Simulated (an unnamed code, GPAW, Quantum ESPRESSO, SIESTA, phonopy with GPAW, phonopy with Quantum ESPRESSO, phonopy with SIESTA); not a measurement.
**ScSi3 (Fm-3m): modes at Γ in several programs**

Aim: the zone-centre modes of ScSi3 (Fm-3m) from the forces on displaced atoms, in more than one program.

Method: DFT LDA, scalar-relativistic, plane waves, PAW (first level), in the unnamed code.

The structure was built from a prototype and need not be the compound's stable phase.

**1. Starting point**

Symmetry: Fm-3m, No. 225, cubic system. Conventional cell: a = 6.454 Å, b = 6.454 Å, c = 6.454 Å, α = 90.00°, β = 90.00°, γ = 90.00°. Nearest to Sc lie 14 Si at 2.79 to 3.23 Å. Nearest to Si lie 8 Si at 2.79 Å and 6 Sc at 3.23 Å. Nearest to Si lie 4 Si at 2.79 Å and 4 Sc at 2.79 Å. Farther neighbours are not listed.

**2. A probe with smearing**

A cheap run with smearing and empty bands tells whether the crystal has a gap, which sets the smearing width and the k meshes later on.

Input file input.yaml:

```yaml
crystal:
  lattice:
    - [-3.22685729, 0.0, 3.22685729]
    - [0.0, 3.22685729, 3.22685729]
    - [-3.22685729, 3.22685729, 0.0]
  atoms:
    - { symbol: Sc, position: [0.0, 0.0, 0.0] }
    - { symbol: Si, position: [0.5, 0.5, 0.5] }
    - { symbol: Si, position: [0.75, 0.75, 0.75] }
    - { symbol: Si, position: [0.25, 0.25, 0.25] }
kpoints:
  mp_grid: { grid: [6, 6, 6] }
hamiltonian:
  xc: lda
scf:
  occupations: { method: gaussian, width: 0.1 }
output:
  forces: true
  stress: true
  eigenvalues: true
```

The run is started by

```bash
$ dft run input.yaml --threads 2 --pin off --max-ram 5120MiB --backend cpu --events-out ev --progress --plain --runs-dir out
```

Numbers of over 12 decimals in the logs are rounded to 6 here.

What it wrote:

```text
Engine: dft, aarch64-unknown-linux-gnu
Pseudopotentials: kind: paw
Pseudopotential: Sc, paw, valence charge 11, recommended cutoff 420 eV (normal), Sc.paw
Pseudopotential: Si, paw, valence charge 4, recommended cutoff 420 eV (normal), Si.paw
Functional definition: SPW92
  exchange = slater_x
  correlation = pw_c
Crystal: 4 atoms, lattice volume = 67.200 Å³
Basis set: ecut = 420 eV, 1363 PW (Γ)
Bands: 16, of which v1, the nominal top of the filled ones, is band 12 counted from 1 (11 counted from 0)
Symmetry: 48 space group operations
Space group: Fm-3m (ITA 225), of the structure as read, at distance tolerance 4.1e-5 Å
k-points: 16 of 216
Non-local potential: Sc, projectors of the file, l = 0: 3, l = 1: 2, l = 2: 3, l = 3: 1
Non-local potential: Si, projectors of the file, l = 0: 2, l = 1: 2, l = 2: 2
PAW form: soft (Blöchl's): semilocal exchange-correlation on the pseudo side does not see the compensation charge
[...]
E_smearing   = -0.023668  (= −TS)
  E_closure    = 0.000000  (closes the sum)
  Σ components = -3914.410388   (vs F -3914.410388, Δ=0.00e0)
--- Forces (eV/Å), atoms counted from 1 ---
  atom   1  Sc     0.00000000     0.00000000    -0.00000000
  atom   2  Si     0.00000000     0.00000000    -0.00000000
  atom   3  Si    -0.00000000     0.00000000    -0.00000000
  atom   4  Si     0.00000000    -0.00000000    -0.00000000
  max |Σ_I F_I| component: 3.70e-17 eV/Å
--- Stress (GPa, compression-positive) ---
       -3.594052      -0.000000      -0.000000
       -0.000000      -3.594052       0.000000
        0.000000       0.000000      -3.594052
  P = ⅓ Tr σ = -3.5941 GPa (-35.941 kbar)
--- Band table (eV; the first three rows and the last of 16) ---
  k-point 0: bands = [... 8 lower, 6.7524, 8.0247, 8.4476, 8.4476, 8.4476, 10.1633, 10.1633, 12.5281]
  k-point 1: bands = [... 8 lower, 6.6347, 8.2758, 8.2758, 8.3831, 10.7313, 10.7965, 10.7965, 11.4166]
  k-point 2: bands = [... 8 lower, 6.3315, 8.4376, 8.4376, 9.1217, 10.8656, 10.8656, 11.1917, 12.7808]
  k-point 15: bands = [... 8 lower, 6.7643, 9.1596, 9.1792, 10.5013, 10.9907, 12.0883, 12.7643, 13.0064]
[key lines of the parts left out:]
SCF converged after 6 iterations
Free energy (F): -3914.410388 eV
Fermi energy:    10.110999 eV
```

The job ended after 0.62 s (2 threads of Arm Neoverse V2, shared host; peak memory 0.3 GiB).

Worked out from the results:

```
pressure          : -3.594 GPa
volume per atom   : 16.80 Å³
gap on the k-mesh : 0 eV
```

No gap opens on this mesh, so smearing is kept; the start stands at -3.6 GPa.

**3. Relaxation**

Harmonic phonons need atoms free of forces, and the cell at zero pressure is wanted, so the reference level first brings cell and atoms to rest.

input.yaml, as its differences from that of step 2:

```diff
@@ -11,3 +11,3 @@
 kpoints:
-  mp_grid: { grid: [6, 6, 6] }
+  mp_grid: { grid: [10, 10, 10] }
 hamiltonian:
@@ -20 +20,10 @@
   eigenvalues: true
+  write_density: true
+  write_potential: true
+  elf: true
+  volumetric_format: npy
+relax:
+  adjacent_minimum: "off"
+  f_tol: 0.005
+  max_steps: 80
+  cell: { stress_tol: 0.05 }
```

What it wrote:

```text
[...]
Crystal: 4 atoms, lattice volume = 67.200 Å³
Basis set: ecut = 420 eV, 1363 PW (Γ)
Bands: 16, of which v1, the nominal top of the filled ones, is band 12 counted from 1 (11 counted from 0)
Symmetry: 48 space group operations
[...]
k-points: 47 of 1000
[...]
SCF iter   1: F=—  HF=-3914.438700 eV  |F-HF|=—  |Δ(HF+E_count)|=         —  Δρ=5.43e-3  dr2=1.38e-2  ethr=1.77e-3  ⟨swp⟩=5.2  Hψ=4164  notcnv=0
[...]
SCF iter   6: F=-3914.434837 eV  HF=-3914.434837 eV  |F-HF|=2.75e-10  |Δ(HF+E_count)|=   2.31e-8  Δρ=2.41e-6  dr2=2.59e-9  ethr=2.91e-10  ⟨swp⟩=5.6  Hψ=4278  notcnv=0
SCF 1 converged in 6 iterations: F = -3914.434837 eV  dr2 = 2.59e-9
[...]
relax step   1: F+E_penalty+E_count = -3914.43483717 eV  Δ(F+E_penalty+E_count) = +0.000e0 eV  max|allowed force component| = 3.469e-17 eV/Å  Δτ_max = 0.0000 Å  P = -3.518 GPa  Ω = 67.200 Å³  (6 SCF iters, dr2 threshold 1.00e-7 eV, accepted)
[...]
relax step   2: F+E_penalty+E_count = -3914.46533515 eV  Δ(F+E_penalty+E_count) = -3.050e-2 eV  max|allowed force component| = 1.781e-16 eV/Å  Δτ_max = 0.0000 Å  P = +1.356 GPa  Ω = 63.264 Å³  energy of the carried Pulay correction = +9.108e-4 eV  (5 SCF iters, dr2 threshold 4.00e-7 eV, accepted)
[...]
relax step   4: F+E_penalty+E_count = -3914.46919810 eV  Δ(F+E_penalty+E_count) = -3.510e-5 eV  max|allowed force component| = 2.105e-16 eV/Å  Δτ_max = 0.0000 Å  P = -0.002 GPa  Ω = 64.245 Å³  energy of the carried Pulay correction = +6.786e-4 eV  (4 SCF iters, dr2 threshold 2.06e-8 eV, accepted)
[...]
relax step   5: F+E_penalty+E_count = -3914.46864323 eV  Δ(F+E_penalty+E_count) = +5.549e-4 eV  max|allowed force component| = 2.267e-16 eV/Å  Δτ_max = 0.0000 Å  P = -0.016 GPa  Ω = 64.245 Å³  stress off target by 1.59e-2 GPa  SCF on the basis re-selected at this cell (its energy is not comparable with the rows above)  (4 SCF iters)
basis re-selected at this cell: Δ(F+E_penalty+E_count) = +5.549e-4 eV, ΔP = -0.014 GPa vs the last step (what re-selecting the basis moved, of the pressure what is left beyond the Pulay correction that the steps carried, after the strain that the cell walked since its last selection, with what the two solves' SCF thresholds leave and, on support functions, any second-order correction that the steps lacked; it is no m [...]
SCF converged after 4 iterations
Free energy (F): -3914.468643 eV
[...]
Internal energy: -3914.458590 eV  (E = F + TS)
E sigma→0 (E₀):  -3914.463617 eV
Entropy (-TS):   -0.010053 eV (-2.513 meV/atom)
Fermi energy:    10.745959 eV
[...]
--- Stress (GPa, compression-positive) ---
       -0.015854      -0.000000      -0.000000
       -0.000000      -0.015854      -0.000000
       -0.000000      -0.000000      -0.015854
  P = ⅓ Tr σ = -0.0159 GPa (-0.159 kbar)
--- Band table (eV; the first three rows and the last of 47) ---
  k-point 0: bands = [... 8 lower, 7.1772, 8.8958, 8.9439, 8.9439, 8.9439, 10.6754, 10.6754, 13.2648]
  k-point 1: bands = [... 8 lower, 7.4650, 8.4400, 8.8296, 8.8296, 10.3853, 10.9821, 10.9821, 12.6658]
  k-point 2: bands = [... 8 lower, 7.0043, 8.7433, 8.7433, 9.4205, 11.5273, 11.5273, 11.5466, 12.3135]
  k-point 46: bands = [... 8 lower, 7.7173, 9.2297, 10.2078, 11.1293, 11.3571, 12.8091, 13.4787, 13.6609]
--- Relaxed structure (4 steps of the walk, 4 accepted, 1 SCFs on fresh bases) ---
  F+E_penalty+E_count = -3914.46864323 eV   max|allowed force component| = 2.267e-16 eV/Å   (the final SCF, on the basis selected at the relaxed cell)
  cell:  # Å, volume = 64.2451 Å³
    - [-3.178850, 0, 3.178850]
    - [0, 3.178850, 3.178850]
    - [-3.178850, 3.178850, 0]
  atoms:
    - { symbol: Sc, position: [0, 0, 0] }
    - { symbol: Si, position: [0.500000, 0.500000, 0.500000] }
    - { symbol: Si, position: [0.75, 0.75, 0.75] }
    - { symbol: Si, position: [0.250000, 0.250000, 0.250000] }
```

Elapsed: 7.8 s, on 2 threads; peak memory 0.36 GiB; 15 s of CPU time.

Step by step:

```csv
step,energy less that of the first step (eV),largest force component (eV/Å),pressure (GPa),volume (Å³)
1,0.0000,0.0000,-3.52,67.20
2,-0.0305,0.0000,1.36,63.26
3,-0.0343,0.0000,-0.09,64.31
4,-0.0344,0.0000,0.00,64.25
5*,-0.0338,0.0000,-0.02,64.25
```

Relaxation steps marked * repeat the geometry before them on a plane-wave basis chosen anew for their cell, so energy and pressure can jump there.

The run keeps the 48 symmetry operations that it works with, so distortions that break them were not tested.

```
conventional cell, symmetrised  before  after  change
                         a (Å)   6.454  6.358  -1.5 %
                         b (Å)   6.454  6.358  -1.5 %
                         c (Å)   6.454  6.358  -1.5 %
              volume (Å³/atom)   16.80  16.06  -4.4 %
```

Final coordinates:

```xyz
4
Lattice="-3.1789 0.0000 3.1789 0.0000 3.1789 3.1789 -3.1789 3.1789 0.0000" Properties=species:S:1:pos:R:3 pbc="T T T"
Sc    0.0000    0.0000    0.0000
Si   -3.1789    3.1789    3.1789
Si   -4.7683    4.7683    4.7683
Si   -1.5894    1.5894    1.5894
```

Numbers from this step:

| Quantity | Value |
| --- | --- |
| pressure | -0.01585 GPa |
| volume per atom | 16.06 Å³ |

**4. Tight relaxation**

Linear response wants forces and stress near zero, so the relaxation is tightened. Mesh or smearing change with it, which can move the cell a little.

Input file input.yaml:

```yaml
crystal:
  lattice:
    - [-3.1788501441, 0.0, 3.1788501441]
    - [0.0, 3.1788501441, 3.1788501441]
    - [-3.1788501441, 3.1788501441, 0.0]
  atoms:
    - { symbol: Sc, position: [0.0, 0.0, 0.0] }
    - { symbol: Si, position: [0.5, 0.5, 0.5] }
    - { symbol: Si, position: [0.75, 0.75, 0.75] }
    - { symbol: Si, position: [0.25, 0.25, 0.25] }
kpoints:
  mp_grid: { grid: [10, 10, 10] }
hamiltonian:
  xc: lda
scf:
  occupations: { method: methfessel_paxton, width: 0.15 }
output:
  forces: true
  stress: true
  eigenvalues: true
relax:
  adjacent_minimum: "off"
  f_tol: 0.001
  max_steps: 60
  cell: { stress_tol: 0.01 }
```

What it wrote:

```text
[...]
Crystal: 4 atoms, lattice volume = 64.245 Å³
Basis set: ecut = 420 eV, 1243 PW (Γ)
Bands: 16, of which v1, the nominal top of the filled ones, is band 12 counted from 1 (11 counted from 0)
Symmetry: 48 space group operations
[...]
k-points: 47 of 1000
[...]
SCF iter   1: F=—  HF=-3914.465841 eV  |F-HF|=—  |Δ(HF+E_count)|=         —  Δρ=5.50e-3  dr2=1.36e-2  ethr=1.77e-3  ⟨swp⟩=5.1  Hψ=4135  notcnv=0
[...]
SCF iter   6: F=-3914.462067 eV  HF=-3914.462067 eV  |F-HF|=1.51e-10  |Δ(HF+E_count)|=   7.55e-9  S|Δr|=    0.00e0  Δρ=2.26e-6  dr2=2.05e-9  ethr=3.23e-10  ⟨swp⟩=2.2  Hψ=2602  notcnv=0
SCF 1 converged in 6 iterations: F = -3914.462067 eV  dr2 = 2.05e-9
[...]
relax step   1: F+E_penalty+E_count = -3914.46206707 eV  Δ(F+E_penalty+E_count) = +0.000e0 eV  max|allowed force component| = 4.395e-17 eV/Å  Δτ_max = 0.0000 Å  P = -0.028 GPa  Ω = 64.245 Å³  (6 SCF iters, dr2 threshold 1.00e-7 eV, accepted)
[...]
relax step   2: F+E_penalty+E_count = -3914.46207484 eV  Δ(F+E_penalty+E_count) = -7.769e-6 eV  max|allowed force component| = 2.128e-16 eV/Å  Δτ_max = 0.0000 Å  P = +0.005 GPa  Ω = 64.220 Å³  energy of the carried Pulay correction = +5.974e-6 eV  (4 SCF iters, dr2 threshold 1.98e-9 eV, accepted)
[...]
relax step   3: F+E_penalty+E_count = -3914.46206945 eV  Δ(F+E_penalty+E_count) = +5.391e-6 eV  max|allowed force component| = 2.035e-16 eV/Å  Δτ_max = 0.0000 Å  P = +0.005 GPa  Ω = 64.220 Å³  stress off target by 5.03e-3 GPa  SCF on the basis re-selected at this cell (its energy is not comparable with the rows above)  (4 SCF iters)
[...]
SCF converged after 4 iterations
Stability not checked: this state was not tested for a lower state beside it, because cold or Methfessel-Paxton smearing, or corrected tetrahedra, fill the levels in a way that the test cannot read (fill_not_monotonic; see scf.lower_state_search)
Free energy (F): -3914.462069 eV
[...]
Internal energy: -3914.466676 eV  (E = F + TS)
E sigma→0 (E₀):  -3914.463221 eV
Entropy (-TS):   0.004607 eV (1.152 meV/atom)
Fermi energy:    10.757190 eV
[...]
--- Stress (GPa, compression-positive) ---
        0.005027      -0.000000      -0.000000
       -0.000000       0.005027      -0.000000
       -0.000000      -0.000000       0.005027
  P = ⅓ Tr σ = 0.0050 GPa (0.050 kbar)
--- Band table (eV; the first three rows and the last of 47) ---
  k-point 0: bands = [... 8 lower, 7.1809, 8.9038, 8.9485, 8.9485, 8.9485, 10.6791, 10.6791, 13.2714]
  k-point 1: bands = [... 8 lower, 7.4708, 8.4460, 8.8339, 8.8339, 10.3916, 10.9862, 10.9862, 12.6720]
  k-point 2: bands = [... 8 lower, 7.0080, 8.7474, 8.7474, 9.4271, 11.5320, 11.5320, 11.5520, 12.3202]
  k-point 46: bands = [... 8 lower, 7.7218, 9.2344, 10.2130, 11.1338, 11.3622, 12.8143, 13.4845, 13.6668]
--- Relaxed structure (2 steps of the walk, 2 accepted, 1 SCFs on fresh bases) ---
[...]
cell:  # Å, volume = 64.2201 Å³
    - [-3.178437, 0, 3.178437]
    - [0, 3.178437, 3.178437]
    - [-3.178437, 3.178437, 0]
  atoms:
    - { symbol: Sc, position: [0, 0, 0] }
    - { symbol: Si, position: [0.5, 0.5, 0.5] }
    - { symbol: Si, position: [0.75, 0.75, 0.75] }
    - { symbol: Si, position: [0.25, 0.25, 0.25] }
```

It took 4.4 s on 2 threads; peak memory 0.35 GiB.

Little changed from the start: no atom moved by 0.005 Å and no cell edge by 0.1 %.

Numbers from this step:

```
pressure : 0.005027 GPa
```

The pressure is down to 0.005 GPa, small enough for phonons.

**5. Linear response in the unnamed code**

Linear response needs no supercell and no finite shift, so it serves as the reference.

Input file input.yaml:

```yaml
crystal:
  lattice:
    - [-3.1784374994, 0.0, 3.1784374994]
    - [0.0, 3.1784374994, 3.1784374994]
    - [-3.1784374994, 3.1784374994, 0.0]
  atoms:
    - { symbol: Sc, position: [0.0, 0.0, 0.0] }
    - { symbol: Si, position: [0.5, 0.5, 0.5] }
    - { symbol: Si, position: [0.75, 0.75, 0.75] }
    - { symbol: Si, position: [0.25, 0.25, 0.25] }
kpoints:
  mp_grid: { grid: [10, 10, 10] }
hamiltonian:
  xc: lda
scf:
  occupations: { method: fermi_dirac, width: 0.1 }
output:
  eigenvalues: true
phonons:
  method: dfpt
```

What it wrote:

```text
zone centre: on kpoints.mp_grid the ground state, and the responses unless they are solved on pairs of k-points, stand on 102 of the mesh's 1000 k-points, reduced under 8 symmetry operations, with k and −k counted as one. Each operation leaves every solved displacement unchanged or reverses it
[...]
Crystal: 4 atoms, lattice volume = 64.220 Å³
Basis set: ecut = 420 eV, 1243 PW (Γ), exchange–correlation on 64×64×64 points (8 copies of the dense FFT grid, shifted against one another)
Bands: 16, of which v1, the nominal top of the filled ones, is band 12 counted from 1 (11 counted from 0)
Symmetry: 48 space group operations
k-points: 102 of 1000 (irreducible under 8 space group operations, time reversal used)
[...]
SCF iter   1: F=—  HF=-3914.508326 eV  |F-HF|=—  |Δ(HF+E_count)|=         —  Δρ=5.30e-3  dr2=1.22e-2  ethr=1.77e-3  ⟨swp⟩=5.3  Hψ=9140  notcnv=0
[...]
SCF iter   8: F=-3914.504768 eV  HF=-3914.504768 eV  |F-HF|=0.00e0  |Δ(HF+E_count)|=  2.18e-11  Δρ=4.76e-8  dr2=1.27e-12  ethr=1.00e-12  ⟨swp⟩=5.0  Hψ=6595  notcnv=0
SCF 1 converged in 8 iterations: F = -3914.504768 eV  dr2 = 1.27e-12
[...]
DFPT response loops at Γ: preconditioner auto → Kerker (q_TF=auto, 2.299 Å⁻¹) (partly filled bands, converged f_vac=0.000); β = 1.00, the filter's whole step (`scf.mixing.beta` (0.50) is not read by the response loops under this deck's `scf.mixing.preconditioner`; to damp them name `kerker` or `kerker_dos`, under which they read `scf.mixing.beta`, and type it under 1.00, their step now; both keys bind the ground state too); Broyden in place of MSR1
SCF converged after 8 iterations
Free energy (F): -3914.504768 eV
[...]
Internal energy: -3914.411933 eV  (E = F + TS)
E sigma→0 (E₀):  -3914.458350 eV
Entropy (-TS):   -0.092835 eV (-23.209 meV/atom)
Fermi energy:    10.730086 eV
[...]
--- Band table (eV; the first three rows and the last of 102) ---
  k-point 0: bands = [... 8 lower, 7.1824, 8.9002, 8.9452, 8.9452, 8.9452, 10.6865, 10.6865, 13.2725]
  k-point 1: bands = [... 8 lower, 7.4683, 8.4448, 8.8322, 8.8322, 10.3889, 10.9919, 10.9919, 12.6747]
  k-point 2: bands = [... 8 lower, 7.0083, 8.7477, 8.7477, 9.4257, 11.5354, 11.5354, 11.5574, 12.3177]
  k-point 101: bands = [... 8 lower, 5.8065, 8.3396, 11.0591, 11.0591, 11.9795, 13.1412, 14.4499, 14.8151]
--- Phonons (Γ-DFPT): 3 representative perturbations + reference, on 102 of 1000 k-points (Σ response iterations 9) ---
  k mesh reduced under 8 symmetry operations, with k and −k counted as one. Each operation leaves every solved displacement unchanged or reverses it
  ASR residual: 1.049e-3 → 0.000e0 eV/Å²; symmetrization residual: 4.029e-6 eV/Å²
  ASR residual per site (eV/Å²): 1.05e-3 1.97e-5 2.38e-6 2.38e-6
  Γ frequencies (cm⁻¹): -5.33 -5.33 -5.33 0.00 0.00 0.00 131.53 131.53 131.53 209.20 209.20 209.20
  non-analytic LO–TO correction: not included (Born effective charges unavailable; polar crystals: no LO–TO splitting at Γ)
```

Elapsed: 19 s, on 2 threads; peak memory 0.65 GiB.

Numbers from this step:

- sum-rule residual before enforcement: 0.001049 eV/Å²
- highest optical zone-centre mode (no LO-TO term): 209.2 cm⁻¹
- lowest optical zone-centre mode: -5.33 cm⁻¹

No LO-TO term; unit eigenvectors of the mass-weighted matrix. The modes at Γ (shares of kinetic energy by element, %) (negative means imaginary):

```csv
mode,frequency (cm⁻¹),symmetry,Sc %,Si %
1,-5.3,T1u,13,87
2,-5.3,T1u,13,87
3,-5.3,T1u,13,87
4,0.0,T1u,35,65
5,0.0,T1u,35,65
6,0.0,T1u,35,65
7,131.5,T2g,0,100
8,131.5,T2g,0,100
9,131.5,T2g,0,100
10,209.2,T1u,52,48
11,209.2,T1u,52,48
12,209.2,T1u,52,48
```

Displacements in mode 8 (131.5 cm⁻¹), the largest set to 1:
```
Sc1  0.00  0.00  0.00
Si2  0.00  0.00  0.00
Si3  1.00 -0.34 -0.66
Si4 -1.00  0.34  0.66
```

Displacements in mode 11 (209.2 cm⁻¹), the largest set to 1:
```
Sc1  0.00  0.00  1.00
Si2  0.00  0.00  0.11
Si3  0.00  0.00 -0.86
Si4  0.00  0.00 -0.86
```

The lowest optical mode at Γ lies at -5 cm⁻¹.

**6. Forces on displaced atoms, GPAW LDA**

At the zone centre all cells move alike, so single atoms of the unit cell are moved, by 0.02 Å along the few directions that symmetry leaves unlike. Plane waves don't move with the atoms and converge with the cutoff; the PAW setups add fixed atomic parts.

This step: DFT LDA, scalar-relativistic, plane waves, GPAW PAW setups (GPAW 26.7.0).

Input file forces.py:

```python
import os
import numpy as np
from ase.io import read, write
from gpaw import GPAW, PW, FermiDirac
from glob import glob
from ase.parallel import parprint, world

def calculator(label):
    return GPAW(mode=PW(500), xc='LDA', kpts={'size': (10, 10, 10), 'gamma': True}, occupations=FermiDirac(0.1),
                convergence={'forces': 1e-4, 'density': 1e-7}, maxiter=200, txt=label + '.txt')

forces = []
for name in sorted(glob('POSCAR-*')):
    atoms = read(name, format='vasp')
    atoms.calc = calculator(name.replace('POSCAR', 'disp'))
    forces.append(atoms.get_forces())
    parprint(name, 'energy', round(atoms.get_potential_energy(), 6), 'eV  largest force', round(float(abs(forces[-1]).max()), 5), 'eV/A', flush=True)
if world.rank == 0:
    np.save('forces.npy', np.array(forces))
```

Input file POSCAR:

```
Sc Si
 1.0000000000000000
    -3.1784374994489659   -0.0000000000000000    3.1784374994489659
     0.0000000000000000    3.1784374994489659    3.1784374994489659
    -3.1784374994489659    3.1784374994489659   -0.0000000000000000
 Sc  Si 
   1   3
Direct
  0.0000000000000000  0.0000000000000000 -0.0000000000000000
  0.5000000000000000  0.5000000000000000  0.5000000000000000
  0.7500000000000000  0.7500000000000000  0.7500000000000000
  0.2500000000000000  0.2500000000000000  0.2500000000000000
```

Input file displace.py:

```python
import phonopy
from phonopy.interface.calculator import read_crystal_structure, write_supercells_with_displacements

cell, info = read_crystal_structure('POSCAR', interface_mode='vasp')
ph = phonopy.Phonopy(cell, supercell_matrix=[1, 1, 1], primitive_matrix='P')
ph.generate_displacements(distance=0.02)
write_supercells_with_displacements('vasp', ph.supercell, ph.supercells_with_displacements)
ph.save('phonopy_disp.yaml')
print(len(ph.supercells_with_displacements), 'displaced supercells of', len(ph.supercell), 'atoms')
```

The run is started by

```bash
$ python displace.py
$ mpirun -n 2 gpaw python forces.py
```

What it wrote:

```text
POSCAR-001 energy -22.53295 eV  largest force 0.05333 eV/A
POSCAR-002 energy -22.533693 eV  largest force 0.00354 eV/A
POSCAR-003 energy -22.533272 eV  largest force 0.02845 eV/A
```

The largest force components lie between 0.0035 and 0.053 eV/Å; forces this small want a tight SCF.

[end of part 1 of 3]

[Host names and launcher messages were left out of these logs when they were recorded.]

[Logs are printed without paths, hosts, clocks, repeated set-up lines and the standing remarks that a program may print on its own settings, such as how far it seeks lower states.]

[Hosts, paths, dates, database ids (printed as entryN), source tags and the programs' standing remarks are cut or masked in the printed files.]

[This study's Quantum ESPRESSO runs used version 7.5.]
